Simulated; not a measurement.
# Calculated records

## InH (model cell, started as zinc blende): from the cell to its phonons

It takes space group F-43m (No. 216, cubic). The conventional cell has a = 5.084 Å, b = 5.084 Å, c = 5.084 Å, α = 90.00°, β = 90.00°, γ = 90.00°. Nearest to In lie 4 H at 2.20 Å. Nearest to H lie 4 In at 2.20 Å. Farther neighbours are not listed.

```
In H
1.0
     0.00000    2.54181    2.54181
     2.54181    0.00000    2.54181
     2.54181    2.54181    0.00000
In H
1 1
Cartesian
  0.0000 0.0000 0.0000
  1.2709 1.2709 1.2709
```

```
method                                                  : DFT PBEsol, scalar-relativistic, plane waves, PAW
program                                                 : unnamed code
settings of one run                                     : cutoff 420 eV, 12×12×12 k-mesh, 4×4×4 q-mesh, Methfessel-Paxton occupations, smearing width 0.15 eV
cost                                                    : 2 runs, 4.9 min in all on 4 threads of Arm Neoverse N1, shared host (the runs of this entry)
notes                                                   : The structure was built from a prototype and need not be the compound’s stable phase. The program’s warnings: eigensolver not converged, phonon interpolation lacks quadrupole term and vibrations at or below zero. With no gap, or one that is small against the smearing, the frequencies hang on the k mesh and the smearing, most of all near Kohn anomalies. A phonon run warned that its eigensolver left some bands unconverged in a pass. The starting cell was built on a prototype and not taken from a measurement, so the phase need not exist. These are harmonic frequencies at zero temperature: [rest of the remark cut]
space group (within 0.01 Å)                             : F-43m
volume per atom                                         : 16.4 Å³
electronic character                                    : no gap on this mesh
highest optical mode at the zone centre (no LO-TO term) : 273 cm⁻¹
lowest optical zone-centre mode                         : 273 cm⁻¹
lowest mode on the q mesh (acoustic modes at Γ apart)   : -829 cm⁻¹
highest frequency on the path or at a solved wavevector : 354 cm⁻¹
imaginary modes on the 4×4×4 q mesh                     : yes
```

Modes are clearly imaginary (beyond 10i cm⁻¹) at 7 of the 8 irreducible wavevectors, most at q = (0, -0.5, -0.5) (828.9i cm⁻¹), so this structure is not a minimum of the energy. The optical modes at Γ form one degenerate level at 273 cm⁻¹.

[Logs are printed without paths, hosts, clocks, repeated set-up lines and the standing remarks that a program may print on its own settings, such as how far it seeks lower states.]

[Hosts, paths, dates, database ids (printed as entryN), source tags and the programs' standing remarks are cut or masked in the printed files.]
